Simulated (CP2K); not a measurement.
## Near-edge X-ray absorption of nitrosomethane by TDDFT

Wanted: line positions and strengths at the N K and C K edges of nitrosomethane.

Program: CP2K 2026.2. Level of theory: linear-response TDDFT with core-valence separation, all-electron GAPW. Results are calculated unless marked as measured.

Most raw output is cut from this account.

## Step 1: The structure

Bond lengths: C1–N2 1.481 Å, N2–O3 1.236 Å, C1–H4 1.092 Å, C1–H5 1.092 Å, C1–H6 1.093 Å. Angles: C1–N2–O3 112.2°, N2–C1–H4 107.7°, N2–C1–H5 107.7°, N2–C1–H6 110.8°, H4–C1–H5 110.1°, H4–C1–H6 110.2°, H5–C1–H6 110.2°.

## Step 2: Geometry

The start structure is a rough guess, built from the bonding pattern.

run.inp

```
&GLOBAL
  PROJECT mol
  RUN_TYPE GEO_OPT
  PRINT_LEVEL LOW
  PREFERRED_DIAG_LIBRARY SCALAPACK
&END GLOBAL
&MOTION
  &GEO_OPT
    OPTIMIZER BFGS
    MAX_ITER 60
    MAX_FORCE 6.0E-4
    MAX_DR 6.0E-3
    RMS_DR 3.0E-3
  &END GEO_OPT
&END MOTION
&FORCE_EVAL
  &DFT
    BASIS_SET_FILE_NAME BASIS_MOLOPT_UZH
    POTENTIAL_FILE_NAME POTENTIAL_UZH
    CHARGE 0
    &MGRID
      CUTOFF 320
      REL_CUTOFF 40
    &END MGRID
    &SCF
      EPS_SCF 1.0E-6
      MAX_SCF 60
    &END SCF
    &XC
      &XC_FUNCTIONAL PBE
      &END XC_FUNCTIONAL
    &END XC
  &END DFT
  &SUBSYS
    &CELL
      ABC 10 10 10
      PERIODIC XYZ
    &END CELL
    &TOPOLOGY
      &CENTER_COORDINATES
      &END CENTER_COORDINATES
    &END TOPOLOGY
    &COORD
      C    -0.434900    0.019600    0.036900
      N     0.893600   -0.627000    0.142100
      O     1.806200    0.119800   -0.228100
      H    -0.877000    0.035600    1.035000
      H    -1.046800   -0.584900   -0.635300
      H    -0.341100    1.036900   -0.350600
    &END COORD
    &KIND C
      BASIS_SET TZV2P-MOLOPT-PBE-GTH-q4
      POTENTIAL GTH-PBE-q4
    &END KIND
    &KIND N
      BASIS_SET TZV2P-MOLOPT-PBE-GTH-q5
      POTENTIAL GTH-PBE-q5
    &END KIND
    &KIND O
      BASIS_SET TZV2P-MOLOPT-PBE-GTH-q6
      POTENTIAL GTH-PBE-q6
    &END KIND
    &KIND H
      BASIS_SET TZV2P-MOLOPT-PBE-GTH-q1
      POTENTIAL GTH-PBE-q1
    &END KIND
  &END SUBSYS
&END FORCE_EVAL
```

Command:

```bash
OMP_NUM_THREADS=2 cp2k.psmp -i run.inp -o run.out
```

The job ended after 2.9 min (2 threads of Intel Xeon Platinum 8259CL at 2.50GHz (Skylake/Cascade Lake), shared host; peak memory 0.59 GiB).

The optimisation converged. Bond lengths (Å): C1–N2 1.487, N2–O3 1.222, C–H 1.097 to 1.100.

## Step 3: N K edge, PBEh(45%), aug-cc-pVTZ

One atom of each bonding pattern is excited: N2 (bonded to C and O).

run.inp

```
&GLOBAL
  PROJECT mol
  RUN_TYPE ENERGY
  PRINT_LEVEL LOW
  PREFERRED_DIAG_LIBRARY SCALAPACK
&END GLOBAL
&FORCE_EVAL
  &DFT
    BASIS_SET_FILE_NAME EMSL_BASIS_SETS
    POTENTIAL_FILE_NAME POTENTIAL
    AUTO_BASIS RI_XAS MEDIUM
    CHARGE 0
    &MGRID
      CUTOFF 300
      REL_CUTOFF 50
      NGRIDS 5
    &END MGRID
    &QS
      METHOD GAPW
    &END QS
    &POISSON
      PERIODIC NONE
      PSOLVER WAVELET
    &END POISSON
    &SCF
      SCF_GUESS ATOMIC
      EPS_SCF 1.0E-07
      MAX_SCF 60
    &END SCF
    &XC
      &XC_FUNCTIONAL
        &HYB_GGA_XC_PBEH
          _BETA 0.45
        &END HYB_GGA_XC_PBEH
      &END XC_FUNCTIONAL
      &HF
        FRACTION 0.45
        &MEMORY
          MAX_MEMORY 3600
        &END MEMORY
      &END HF
    &END XC
    &XAS_TDP
      &DONOR_STATES
        DEFINE_EXCITED BY_INDEX
        ATOM_LIST 2
        STATE_TYPES 1s
        N_SEARCH 3
        LOCALIZE
      &END DONOR_STATES
      TAMM_DANCOFF T
      N_EXCITED 30
      GRID N 150 200
      &KERNEL
        RI_REGION 3
        &XC_FUNCTIONAL
          &HYB_GGA_XC_PBEH
            _BETA 0.45
          &END HYB_GGA_XC_PBEH
        &END XC_FUNCTIONAL
        &EXACT_EXCHANGE
          FRACTION 0.45
        &END EXACT_EXCHANGE
      &END KERNEL
    &END XAS_TDP
    &LOCALIZE
    &END LOCALIZE
  &END DFT
  &SUBSYS
    &CELL
      ABC 11 11 11
      PERIODIC NONE
    &END CELL
    &TOPOLOGY
      &CENTER_COORDINATES
      &END CENTER_COORDINATES
    &END TOPOLOGY
    &COORD
      C    -0.431896    0.036388    0.033047
      N     0.906140   -0.608771    0.109589
      O     1.819939    0.123514   -0.241436
      H    -0.859953   -0.012958    1.045573
      H    -1.058561   -0.604577   -0.605169
      H    -0.375670    1.066405   -0.341604
    &END COORD
    &KIND C
      BASIS_SET aug-cc-pVTZ
      POTENTIAL ALL
    &END KIND
    &KIND N
      BASIS_SET aug-cc-pVTZ
      POTENTIAL ALL
    &END KIND
    &KIND O
      BASIS_SET aug-cc-pVTZ
      POTENTIAL ALL
    &END KIND
    &KIND H
      BASIS_SET aug-cc-pVTZ
      POTENTIAL ALL
    &END KIND
  &END SUBSYS
&END FORCE_EVAL
```

Run time: 1.8 min. Hardware: 2 threads; peak memory 2.3 GiB.

207 basis functions. The leading line of an atom is its first one with 35 % of the strongest within 2.5 eV of its lowest line over the strength cut. The first lines with a strength over 0.0015, states within 0.01 eV together:

| atom | energy (eV) | states | strength, one atom |
| --- | --- | --- | --- |
| N2 (bonded to C and O) | 394.13 | 1 | 0.0755 |
|  | 401.96 | 1 | 0.0038 |
|  | 402.24 | 1 | 0.0275 |
|  | 403.59 | 1 | 0.0100 |
|  | 403.85 | 1 | 0.0103 |
|  | 404.55 | 1 | 0.0062 |
|  | 404.63 | 1 | 0.0031 |

On this uncorrected scale the thresholds (GW2X ionisation energy less its shift, from the run below) lie at N2 403.8 eV; lines above them are discretised continuum.

Broadened with Gaussians of full width 0.5 eV, alike atoms added (oscillator strength per eV; rows of zeros left out):

| E (eV) | sum |
| --- | --- |
| 393.50 | 0.002 |
| 393.75 | 0.029 |
| 394.00 | 0.116 |
| 394.25 | 0.121 |
| 394.50 | 0.032 |
| 394.75 | 0.002 |
| 401.50 | 0.001 |
| 401.75 | 0.008 |
| 402.00 | 0.034 |
| 402.25 | 0.054 |
| 402.50 | 0.025 |
| 402.75 | 0.004 |
| 403.00 | 0.003 |
| 403.25 | 0.007 |
| 403.50 | 0.022 |
| 403.75 | 0.031 |
| 404.00 | 0.019 |
| 404.25 | 0.010 |
| 404.50 | 0.019 |
| 404.75 | 0.019 |
| 405.00 | 0.010 |
| 405.25 | 0.005 |
| 405.50 | 0.003 |
| 405.75 | 0.002 |
| 406.00 | 0.013 |
| 406.25 | 0.036 |
| 406.50 | 0.027 |
| 406.75 | 0.011 |
| 407.00 | 0.014 |
| 407.25 | 0.014 |
| 407.50 | 0.025 |
| 407.75 | 0.027 |
| 408.00 | 0.009 |

## Step 4: GW2X correction, N K edge

Changed: GW2X switched on. The orbitals of the earlier run with this functional and basis are copied in, so most of the SCF is skipped.

run.inp: that of step 3 with these lines changed.

```diff
@@ -25,3 +25,3 @@
     &SCF
-      SCF_GUESS ATOMIC
+      SCF_GUESS RESTART
       EPS_SCF 1.0E-07
@@ -64,2 +64,4 @@
       &END KERNEL
+      &GW2X
+      &END GW2X
     &END XAS_TDP
```

Wall time 42 s (2 threads); peak memory 2.5 GiB; 71 s of CPU time.

The closing ENERGY line (-168.882 Ha) differs from the SCF total energy (-169.667 Ha); it is printed after the GW2X step and isn't used here.

Against PBEh(45%) in aug-cc-pVTZ, the leading line moves by +4.66 eV, to 398.79 eV.

| atom | GW2X shift (eV) | core ionisation energy (eV) | leading line (eV) | term value (eV) |
| --- | --- | --- | --- | --- |
| N2 | 4.66 | 408.44 | 398.79 | 9.65 |

## Step 5: C K edge, PBEh(45%), aug-cc-pVTZ

One atom of each bonding pattern is excited: C1 (bonded to N and 3 H).

run.inp: that of step 4 with these lines changed.

```diff
@@ -45,3 +45,3 @@
         DEFINE_EXCITED BY_INDEX
-        ATOM_LIST 2
+        ATOM_LIST 1
         STATE_TYPES 1s
@@ -52,3 +52,3 @@
       N_EXCITED 30
-      GRID N 150 200
+      GRID C 150 200
       &KERNEL
@@ -64,4 +64,2 @@
       &END KERNEL
-      &GW2X
-      &END GW2X
     &END XAS_TDP
```

Run time: 38 s. Hardware: 2 threads; peak memory 2.2 GiB.

207 basis functions. The leading line of an atom is its first one with 35 % of the strongest within 2.5 eV of its lowest line over the strength cut. The first lines with a strength over 0.0015, states within 0.01 eV together:

| atom | energy (eV) | states | strength, one atom |
| --- | --- | --- | --- |
| C1 (bonded to N and 3 H) | 284.28 | 1 | 0.0175 |
|  | 285.15 | 2 | 0.0381 |
|  | 285.31 | 1 | 0.0280 |
|  | 286.47 | 1 | 0.0064 |
|  | 286.65 | 1 | 0.0057 |
|  | 286.96 | 1 | 0.0109 |
|  | 287.40 | 1 | 0.0057 |

On this uncorrected scale the thresholds (GW2X ionisation energy less its shift, from the run below) lie at C1 286.8 eV; lines above them are discretised continuum.

Broadened with Gaussians of full width 0.5 eV, alike atoms added (oscillator strength per eV; rows of zeros left out):

| E (eV) | sum |
| --- | --- |
| 283.75 | 0.001 |
| 284.00 | 0.014 |
| 284.25 | 0.032 |
| 284.50 | 0.020 |
| 284.75 | 0.017 |
| 285.00 | 0.074 |
| 285.25 | 0.115 |
| 285.50 | 0.054 |
| 285.75 | 0.008 |
| 286.00 | 0.001 |
| 286.25 | 0.009 |
| 286.50 | 0.022 |
| 286.75 | 0.027 |
| 287.00 | 0.027 |
| 287.25 | 0.032 |
| 287.50 | 0.041 |
| 287.75 | 0.029 |
| 288.00 | 0.020 |
| 288.25 | 0.010 |
| 288.50 | 0.002 |
| 289.75 | 0.002 |
| 290.00 | 0.007 |
| 290.25 | 0.015 |
| 290.50 | 0.012 |
| 290.75 | 0.009 |
| 291.00 | 0.024 |
| 291.25 | 0.035 |
| 291.50 | 0.021 |
| 291.75 | 0.010 |
| 292.00 | 0.015 |
| 292.25 | 0.036 |
| 292.50 | 0.044 |
| 292.75 | 0.033 |
| 293.00 | 0.023 |
| 293.25 | 0.010 |
| 293.50 | 0.002 |
| 293.75 | 0.002 |
| 294.00 | 0.002 |
| 294.25 | 0.001 |

## Step 6: GW2X correction, C K edge

Changed: GW2X switched on. The orbitals of the earlier run with this functional and basis are copied in, so most of the SCF is skipped.

run.inp: that of step 5 with these lines changed.

```diff
@@ -64,2 +64,4 @@
       &END KERNEL
+      &GW2X
+      &END GW2X
     &END XAS_TDP
```

Wall time 43 s (2 threads); peak memory 2.5 GiB.

The closing ENERGY line (-168.882 Ha) differs from the SCF total energy (-169.667 Ha); it is printed after the GW2X step and isn't used here.

Against PBEh(45%) in aug-cc-pVTZ, the leading line moves by +5.28 eV, to 289.56 eV.

| atom | GW2X shift (eV) | core ionisation energy (eV) | leading line (eV) | term value (eV) |
| --- | --- | --- | --- | --- |
| C1 | 5.27 | 292.07 | 289.56 | 2.51 |

## Step 7: Another functional, N K edge

Changed: functional from PBEh(45%) to PBE0.

run.inp: that of step 3 with these lines changed.

```diff
@@ -32,3 +32,2 @@
         &HYB_GGA_XC_PBEH
-          _BETA 0.45
         &END HYB_GGA_XC_PBEH
@@ -36,3 +35,3 @@
       &HF
-        FRACTION 0.45
+        FRACTION 0.25
         &MEMORY
@@ -57,3 +56,2 @@
           &HYB_GGA_XC_PBEH
-            _BETA 0.45
           &END HYB_GGA_XC_PBEH
@@ -61,3 +59,3 @@
         &EXACT_EXCHANGE
-          FRACTION 0.45
+          FRACTION 0.25
         &END EXACT_EXCHANGE
```

Run time: 86 s. Hardware: 2 threads; peak memory 2.3 GiB; 2.5 min of CPU time.

Against PBEh(45%) in aug-cc-pVTZ, the leading line moves by -5.88 eV, to 388.25 eV; the strength of N2's goes from 0.0755 to 0.0638. The next line of N2 over the strength cut lies 5.52 eV higher, against 7.83.

## Step 8: Another functional, C K edge

Changed: functional from PBEh(45%) to PBE0. The orbitals of the earlier run with this functional and basis are copied in, so most of the SCF is skipped.

run.inp: that of step 5 with these lines changed.

```diff
@@ -32,3 +32,2 @@
         &HYB_GGA_XC_PBEH
-          _BETA 0.45
         &END HYB_GGA_XC_PBEH
@@ -36,3 +35,3 @@
       &HF
-        FRACTION 0.45
+        FRACTION 0.25
         &MEMORY
@@ -57,3 +56,2 @@
           &HYB_GGA_XC_PBEH
-            _BETA 0.45
           &END HYB_GGA_XC_PBEH
@@ -61,3 +59,3 @@
         &EXACT_EXCHANGE
-          FRACTION 0.45
+          FRACTION 0.25
         &END EXACT_EXCHANGE
```

Run time: 38 s. Hardware: 2 threads; peak memory 2.3 GiB.

Against PBEh(45%) in aug-cc-pVTZ, the leading line moves by -6.34 eV, to 277.94 eV; the strength of C1's goes from 0.0175 to 0.0064, so the two may not be the same state. The next line of C1 over the strength cut lies 0.82 eV higher, against 0.87.

## Step 9: GW2X on another functional, N K edge

Changed: functional from PBEh(45%) to PBE0 and GW2X switched on. The orbitals of the earlier run with this functional and basis are copied in, so most of the SCF is skipped.

run.inp: that of step 3 with these lines changed.

```diff
@@ -25,3 +25,3 @@
     &SCF
-      SCF_GUESS ATOMIC
+      SCF_GUESS RESTART
       EPS_SCF 1.0E-07
@@ -32,3 +32,2 @@
         &HYB_GGA_XC_PBEH
-          _BETA 0.45
         &END HYB_GGA_XC_PBEH
@@ -36,3 +35,3 @@
       &HF
-        FRACTION 0.45
+        FRACTION 0.25
         &MEMORY
@@ -57,3 +56,2 @@
           &HYB_GGA_XC_PBEH
-            _BETA 0.45
           &END HYB_GGA_XC_PBEH
@@ -61,5 +59,7 @@
         &EXACT_EXCHANGE
-          FRACTION 0.45
+          FRACTION 0.25
         &END EXACT_EXCHANGE
       &END KERNEL
+      &GW2X
+      &END GW2X
     &END XAS_TDP
```

Wall time 41 s (2 threads); peak memory 2.5 GiB.

The closing ENERGY line (-168.873 Ha) differs from the SCF total energy (-169.668 Ha); it is printed after the GW2X step and isn't used here.

Against PBEh(45%) in aug-cc-pVTZ, the leading line moves by +7.16 eV, to 401.29 eV. The next line of N2 over the strength cut lies 5.52 eV higher, against 7.83.

| atom | GW2X shift (eV) | core ionisation energy (eV) | leading line (eV) | term value (eV) |
| --- | --- | --- | --- | --- |
| N2 | 13.04 | 407.99 | 401.29 | 6.70 |

## Step 10: Another basis, C K edge

Changed: basis from aug-cc-pVTZ to aug-pc-1.

run.inp: that of step 5 with these lines changed.

```diff
@@ -25,3 +25,3 @@
     &SCF
-      SCF_GUESS RESTART
+      SCF_GUESS ATOMIC
       EPS_SCF 1.0E-07
@@ -86,3 +86,3 @@
     &KIND C
-      BASIS_SET aug-cc-pVTZ
+      BASIS_SET aug-pc-1
       POTENTIAL ALL
@@ -90,3 +90,3 @@
     &KIND N
-      BASIS_SET aug-cc-pVTZ
+      BASIS_SET aug-pc-1
       POTENTIAL ALL
@@ -94,3 +94,3 @@
     &KIND O
-      BASIS_SET aug-cc-pVTZ
+      BASIS_SET aug-pc-1
       POTENTIAL ALL
@@ -98,3 +98,3 @@
     &KIND H
-      BASIS_SET aug-cc-pVTZ
+      BASIS_SET aug-pc-1
       POTENTIAL ALL
```

The job ended after 48 s (2 threads; peak memory 1.1 GiB; 81 s of CPU time).

Against PBEh(45%) in aug-cc-pVTZ, the leading line moves by -0.02 eV, to 284.26 eV.

| atom | energy (eV) | states | strength, one atom |
| --- | --- | --- | --- |
| C1 (bonded to N and 3 H) | 284.26 | 1 | 0.0172 |
|  | 285.12 | 2 | 0.0380 |
|  | 285.28 | 1 | 0.0276 |
|  | 286.44 | 1 | 0.0068 |

## Step 11: Another basis, N K edge

Changed: basis from aug-cc-pVTZ to pc-2.

run.inp: that of step 3 with these lines changed.

```diff
@@ -86,3 +86,3 @@
     &KIND C
-      BASIS_SET aug-cc-pVTZ
+      BASIS_SET pc-2
       POTENTIAL ALL
@@ -90,3 +90,3 @@
     &KIND N
-      BASIS_SET aug-cc-pVTZ
+      BASIS_SET pc-2
       POTENTIAL ALL
@@ -94,3 +94,3 @@
     &KIND O
-      BASIS_SET aug-cc-pVTZ
+      BASIS_SET pc-2
       POTENTIAL ALL
@@ -98,3 +98,3 @@
     &KIND H
-      BASIS_SET aug-cc-pVTZ
+      BASIS_SET pc-2
       POTENTIAL ALL
```

Elapsed: 54 s, on 2 threads; peak memory 1.2 GiB; 90 s of CPU time.

Against PBEh(45%) in aug-cc-pVTZ, the leading line moves by -0.10 eV, to 394.03 eV. The next line of N2 over the strength cut lies 8.34 eV higher, against 7.83.

| atom | energy (eV) | states | strength, one atom |
| --- | --- | --- | --- |
| N2 (bonded to C and O) | 394.03 | 1 | 0.0764 |
|  | 402.37 | 1 | 0.0391 |
|  | 402.53 | 1 | 0.0031 |
|  | 403.95 | 1 | 0.0024 |

## Step 12: The N K edge level by level

| level | exact exchange (%) | N2 (eV) |
| --- | --- | --- |
| PBE0 | 25 | 388.25 |
| PBEh(45%) | 45 | 394.13 |
| PBE0 + GW2X | 25 | 401.29 |
| PBEh(45%) + GW2X | 45 | 398.79 |

Leading lines.

## Step 13: The C K edge level by level

| level | exact exchange (%) | C1 (eV) |
| --- | --- | --- |
| PBE0 | 25 | 277.94 |
| PBEh(45%) | 45 | 284.28 |
| PBEh(45%) + GW2X | 45 | 289.56 |

Leading lines.

## Step 14: Results

- N 1s ionisation energy, PBEh(45%) + GW2X: N2 408.44 eV
- C 1s ionisation energy, PBEh(45%) + GW2X: C1 292.07 eV
- N K edge, leading lines, PBEh(45%) + GW2X: N2 398.79 eV
- C K edge, leading lines, PBEh(45%) + GW2X: C1 289.56 eV

**Reading.** With GW2X the ionisation energy of N2 follows the functional less (407.99 and 408.44 eV) than the term value does (6.70 and 9.65 eV). At the N K edge the leading line of N2 moves from 388.2 eV (PBE0) to 394.1 eV (PBEh(45%)); with GW2X it lies at 401.3 eV (PBE0) and 398.8 eV (PBEh(45%)). At the C K edge the leading line of C1 moves from 277.9 eV (PBE0) to 284.3 eV (PBEh(45%)); with GW2X it lies at 289.6 eV (PBEh(45%)). Lines are vertical, at one geometry, with no vibrational structure. GW2X ionisation energies and lines can be off by 1 to 2 eV either way, and a good line position may hide errors that cancel. These values hold no scalar relativity, about 0.2 eV for N 1s. Rydberg lines, and the discretised continuum above threshold, depend on the basis and the box.

[Logs are printed without paths, hosts, clocks, repeated set-up lines and the standing remarks that a program may print on its own settings, such as how far it seeks lower states.]

[Hosts, paths, dates, database ids (printed as entryN), source tags and the programs' standing remarks are cut or masked in the printed files.]
